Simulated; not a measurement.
# Rb3Bi (model cell, started as anti-ReO3 type): from the cell to its phonons

The cell of Rb3Bi (model cell, started as anti-ReO3 type) is at rest. What are its phonons?

Method: DFT PBEsol, scalar-relativistic, plane waves, PAW.

The structure was built from a prototype and need not be the compound's stable phase.

**1. The starting structure**

The structure is cubic, space group Pm-3m (No. 221). Conventional cell: a = 7.213 Å, b = 7.213 Å, c = 7.213 Å, α = 90.00°, β = 90.00°, γ = 90.00°. Nearest to Bi lie 6 Rb at 3.61 Å. Nearest to Rb lie 2 Bi at 3.61 Å. Farther neighbours are not listed.

**2. Zone-centre response**

The cell comes from relaxations at this level that are not shown. The zone centre is the only wavevector solved here; it holds the modes that light can see, as far as symmetry allows. No field response is asked, since the mesh shows no gap.

input.yaml

```yaml
crystal:
  lattice:
    - [7.2126015769, 0.0, 0.0]
    - [0.0, 7.2126015769, 0.0]
    - [0.0, 0.0, 7.2126015769]
  atoms:
    - { symbol: Bi, position: [0.0, 0.0, 0.0] }
    - { symbol: Rb, position: [0.5, 0.0, 0.0] }
    - { symbol: Rb, position: [0.0, 0.5, 0.0] }
    - { symbol: Rb, position: [0.0, 0.0, 0.5] }
kpoints:
  mp_grid: { grid: [6, 6, 6] }
hamiltonian:
  xc: pbesol
scf:
  occupations: { method: methfessel_paxton, width: 0.15 }
output:
  eigenvalues: true
phonons:
  method: dfpt
```

Started as:

```sh
$ dft run input.yaml --threads 4 --pin off --max-ram 7168MiB --backend cpu --events-out ev --progress --plain --runs-dir out
```

Numbers of over 12 decimals in the logs are rounded to 6 here.

What it wrote:

```text
zone centre: on kpoints.mp_grid the ground state, and the responses unless they are solved on pairs of k-points, stand on 64 of the mesh's 216 k-points, reduced under 8 symmetry operations, with k and −k counted as one. Each operation leaves every solved displacement unchanged or reverses it
Engine: dft, x86_64-unknown-linux-gnu
Pseudopotentials: kind: paw
Pseudopotential: Bi, paw, valence charge 15, recommended cutoff 420 eV (normal), Bi.paw
Pseudopotential: Rb, paw, valence charge 9, recommended cutoff 420 eV (normal), Rb.paw
Functional definition: PBEsol
  exchange = pbesol_x
  correlation = pbesol_c
Crystal: 4 atoms, lattice volume = 375.211 Å³
Basis set: ecut = 420 eV, 7249 PW (Γ), exchange–correlation on 100×100×100 points (8 copies of the dense FFT grid, shifted against one another)
Bands: 26, of which v1, the nominal top of the filled ones, is band 21 counted from 1 (20 counted from 0)
Symmetry: 48 space group operations
k-points: 64 of 216 (irreducible under 8 space group operations)
Non-local potential: Bi, projectors of the file, l = 0: 2, l = 1: 2, l = 2: 2, l = 3: 2
Non-local potential: Rb, projectors of the file, l = 0: 3, l = 1: 2, l = 2: 2
PAW form: soft (Blöchl's): semilocal exchange-correlation on the pseudo side does not see the compensation charge
PAW frozen core: Bi, regenerated for the run's functional, and the local potential with it (the file was generated under x = pbe(κ = 0.804, μ = 0.219515), c = pbe(β = 0.066725))
PAW frozen core: Rb, regenerated for the run's functional, and the local potential with it (the file was generated under x = pbe(κ = 0.804, μ = 0.219515), c = pbe(β = 0.066725))
PAW one-centre angular grid: Bi, 590 points (default); XC on 64 Gauss nodes
PAW one-centre angular grid: Rb, 110 points (default); XC on 64 Gauss nodes
Initial density: superposition of atomic densities (neutral atoms: chi_scale 0, normalization atom), corrected by the library's trained network
Initial wavefunctions: pseudopotential atomic-orbital guess
Functional: x = pbesol(κ = 0.804, μ = 0.123457), c = pbesol(β = 0.046)
SCF iter   1: F=—  HF=-21893.694972 eV  |F-HF|=—  |Δ(HF+E_count)|=         —  Δρ=1.86e-3  dr2=1.12e-1  ethr=1.77e-3  ⟨swp⟩=6.6  Hψ=7541  notcnv=0
preconditioner: auto → LDOS  [insulator: Δε(μ)=0.166 eV  Ē_g=11.128 eV  σ=0.150 eV  W_gap=0.79  n_scr=32 (ndim 8)  ℏωp=9.8 eV  f_vac=0.405  D(μ)=1.70/eV (n_scr^D=6)  ε∞_Penn≈1.8  β→1.0]
SCF iter   2: F=—  HF=-21893.688473 eV  |F-HF|=—  |Δ(HF+E_count)|=   6.50e-3  S|Δr|=    0.00e0  Δρ=1.35e-3  dr2=3.70e-2  ethr=2.67e-4  ⟨swp⟩=3.0  Hψ=3456  notcnv=0  defer=28
SCF iter   3: F=—  HF=-21893.680337 eV  |F-HF|=—  |Δ(HF+E_count)|=   8.14e-3  S|Δr|=    0.00e0  Δρ=2.34e-4  dr2=5.55e-4  ethr=8.80e-5  ⟨swp⟩=2.9  Hψ=2390  notcnv=0  defer=28
SCF iter   4: F=—  HF=-21893.680781 eV  |F-HF|=—  |Δ(HF+E_count)|=   4.43e-4  S|Δr|=    0.00e0  Δρ=1.26e-4  dr2=7.15e-5  ethr=1.32e-6  ⟨swp⟩=2.0  Hψ=2795  notcnv=0  defer=28
SCF iter   5: F=—  HF=-21893.680803 eV  |F-HF|=—  |Δ(HF+E_count)|=   2.19e-5  S|Δr|=    0.00e0  Δρ=2.73e-5  dr2=5.53e-6  ethr=1.70e-7  ⟨swp⟩=2.0  Hψ=2786  notcnv=0  defer=28
SCF iter   6: F=—  HF=-21893.680796 eV  |F-HF|=—  |Δ(HF+E_count)|=   6.88e-6  S|Δr|=    0.00e0  Δρ=9.56e-6  dr2=6.04e-7  ethr=1.32e-8  ⟨swp⟩=2.2  Hψ=3070  notcnv=0  defer=28
SCF iter   7: F=—  HF=-21893.680499 eV  |F-HF|=—  |Δ(HF+E_count)|=   2.96e-4  S|Δr|=    0.00e0  Δρ=3.06e-6  dr2=6.41e-8  ethr=1.44e-9  ⟨swp⟩=2.0  Hψ=1847  notcnv=0  defer=37
SCF iter   8: F=—  HF=-21893.680499 eV  |F-HF|=—  |Δ(HF+E_count)|=   6.40e-9  S|Δr|=    0.00e0  Δρ=4.25e-7  dr2=6.49e-10  ethr=1.53e-10  ⟨swp⟩=3.0  Hψ=3030  notcnv=0  defer=37
SCF iter   9: F=—  HF=-21893.680499 eV  |F-HF|=—  |Δ(HF+E_count)|=   1.10e-9  S|Δr|=    0.00e0  Δρ=7.43e-8  dr2=8.65e-11  ethr=1.55e-12  ⟨swp⟩=2.2  Hψ=3000  notcnv=0  defer=37
SCF iter  10: F=-21893.680499 eV  HF=-21893.680499 eV  |F-HF|=0.00e0  |Δ(HF+E_count)|=  1.35e-10  S|Δr|=    0.00e0  Δρ=1.78e-8  dr2=1.05e-12  ethr=1.00e-12  ⟨swp⟩=10.0  Hψ=9788  notcnv=0
SCF 1 converged in 10 iterations: F = -21893.680499 eV  dr2 = 1.05e-12
  greatest PAW one-centre occupation: 0.986 electrons in one spin orbital (limit 2), on the Bi atom at site 0 (counted from 0), in its partial waves of l = 2
DFPT response loops at Γ: preconditioner auto → none (partly filled bands, converged f_vac=0.411); β = 0.50; Broyden in place of MSR1
SCF converged after 10 iterations
Stability not checked: this state was not tested for a lower state beside it, because cold or Methfessel-Paxton smearing, or corrected tetrahedra, fill the levels in a way that the test cannot read (fill_not_monotonic; see scf.lower_state_search)
Free energy (F): -21893.680499 eV
Harris-Foulkes:  -21893.680499 eV  (|F-HF|=0.00e0)
Internal energy: -21893.683068 eV  (E = F + TS)
E sigma→0 (E₀):  -21893.681142 eV
Entropy (-TS):   0.002569 eV (0.642 meV/atom)
Fermi energy:    1.436037 eV
Step filling:    the computed levels leave a gap of 0.0000 eV = 0.0 smearing widths at the electron count; against every level under it full and every level over it empty, smearing changes F+E_penalty+E_count by +2.832 meV and its σ→0 estimate by +2.190 meV
--- Per-component energies (eV) ---
  E_band       = -558.898661
  E_kinetic    = 879.719176
  E_local      = -5267.818263  (includes V_loc(G=0)·N_el)
  E_nonlocal   = 1084.614226
  E_hartree    = 1848.009877
  E_xc         = -535.026930
  E_vxc        = -549.148688  (∫ρ·V_xc dr)
  E_paw        = -18217.967472  (= ΣΔE_a)
  E_vpaw       = -402.284434  (= ΣTr[D̂ρ^β])
  E_aug_tail   = -0.000469  (compensation charges beyond the density's cutoff)
  E_ewald      = -1685.673979
  E_core_change = 0.460764  (= ΣΔE_core)
  E_smearing   = 0.002569  (= −TS)
  E_closure    = 0.000000  (closes the sum)
  Σ components = -21893.680499   (vs F -21893.680499, Δ=0.00e0)
--- Band table (eV; the first three rows and the last of 64) ---
  k-point 0: bands = [... 17 lower, -7.7612, 1.1099, 1.3694, 1.3694, 1.3694, 3.2977, 3.2977, 4.1618, ... 1 higher]
  k-point 1: bands = [... 17 lower, -7.7320, 0.9139, 1.3566, 1.3566, 1.4674, 3.2431, 3.4048, 4.0463, ... 1 higher]
  k-point 2: bands = [... 17 lower, -7.6732, 0.5928, 1.3315, 1.3315, 1.7223, 2.8414, 3.7087, 3.9062, ... 1 higher]
  k-point 63: bands = [... 17 lower, -7.4244, 0.4941, 0.4941, 0.4941, 2.9472, 3.1299, 3.1299, 3.1299, ... 1 higher]
--- Phonons (Γ-DFPT): 3 representative perturbations + reference, on 64 of 216 k-points (Σ response iterations 10) ---
  k mesh reduced under 8 symmetry operations, with k and −k counted as one. Each operation leaves every solved displacement unchanged or reverses it
  ASR residual: 9.394e-5 → 0.000e0 eV/Å²; symmetrization residual: 4.364e-5 eV/Å²
  ASR residual per site (eV/Å²): 6.20e-5 9.39e-5 9.39e-5 9.39e-5
  Γ frequencies (cm⁻¹): 0.00 0.00 0.00 21.77 21.77 21.77 34.38 34.38 34.38 94.01 94.01 94.01
  non-analytic LO–TO correction: not included (Born effective charges unavailable; polar crystals: no LO–TO splitting at Γ)
```

Elapsed: 62 s, on 4 threads of Intel Xeon Platinum 8259CL at 2.50GHz (Skylake/Cascade Lake), shared host; peak memory 2.4 GiB.

Numbers from this step:

| Quantity | Value |
| --- | --- |
| volume per atom | 93.80 Å³ |
| gap on the k-mesh | 0 eV |
| sum-rule residual before enforcement | 9.39e-5 eV/Å² |
| point group | m-3m |
| highest optical mode at the zone centre (no LO-TO term) | 94.01 cm⁻¹ |
| lowest optical zone-centre mode | 21.77 cm⁻¹ |

Patterns of degenerate modes are one choice out of their space. Modes at Γ, with each element's share of the kinetic energy:

```csv
mode,frequency (cm⁻¹),symmetry,Bi %,Rb %
1,0.0,acoustic,45,55
2,0.0,acoustic,45,55
3,0.0,acoustic,45,55
4,21.8,T2u,0,100
5,21.8,T2u,0,100
6,21.8,T2u,0,100
7,34.4,T1u,31,69
8,34.4,T1u,31,69
9,34.4,T1u,31,69
10,94.0,T1u,24,76
11,94.0,T1u,24,76
12,94.0,T1u,24,76
```

Displacements in mode 4 (21.8 cm⁻¹), the largest set to 1:
```
Bi1  0.00  0.00  0.00
Rb2  0.00  0.00  1.00
Rb3  0.07  0.00 -1.00
Rb4 -0.07  0.00  0.00
```

Displacements in mode 12 (94.0 cm⁻¹), the largest set to 1:
```
Bi1  0.00  0.01 -0.36
Rb2  0.00  0.00 -0.06
Rb3  0.00 -0.02 -0.06
Rb4  0.00  0.00  1.00
```

Before it was imposed, the acoustic sum rule was missed by 9.4e-5 eV/Å². Small misses are needed for a sound result but don't prove that mesh and cutoff are converged. The lowest optical mode is real, 21.8 cm⁻¹.

**3. Outcome**

* space group (within 0.01 Å): Pm-3m
* volume per atom: 93.8 Å³
* electronic character: no gap on this mesh
* highest optical mode at the zone centre (no LO-TO term): 94.0 cm⁻¹
* lowest optical zone-centre mode: 21.8 cm⁻¹
* imaginary modes at Γ (the only wavevector solved): none

**Reading.** The structure is stable against zone-centre distortions, since no mode there is imaginary; runs at other wavevectors are not part of this account. The optical modes at Γ span 22 to 94 cm⁻¹. The dispersion is not part of this account. The highest mode in this list at Γ, 94.0 cm⁻¹, is mostly motion of Rb (76 % of the kinetic energy). With no gap, or one that is small against the smearing, the frequencies hang on the k mesh and the smearing, most of all near Kohn anomalies. Spin-orbit coupling is left out, which can matter for the heavy elements here. The starting cell was built on a prototype and not taken from a measurement, so the phase need not exist. These are harmonic frequencies at zero temperature: anharmonic shifts, linewidths and thermal expansion are left out.

[Logs are printed without paths, hosts, clocks, repeated set-up lines and the standing remarks that a program may print on its own settings, such as how far it seeks lower states.]

[Hosts, paths, dates, database ids (printed as entryN), source tags and the programs' standing remarks are cut or masked in the printed files.]
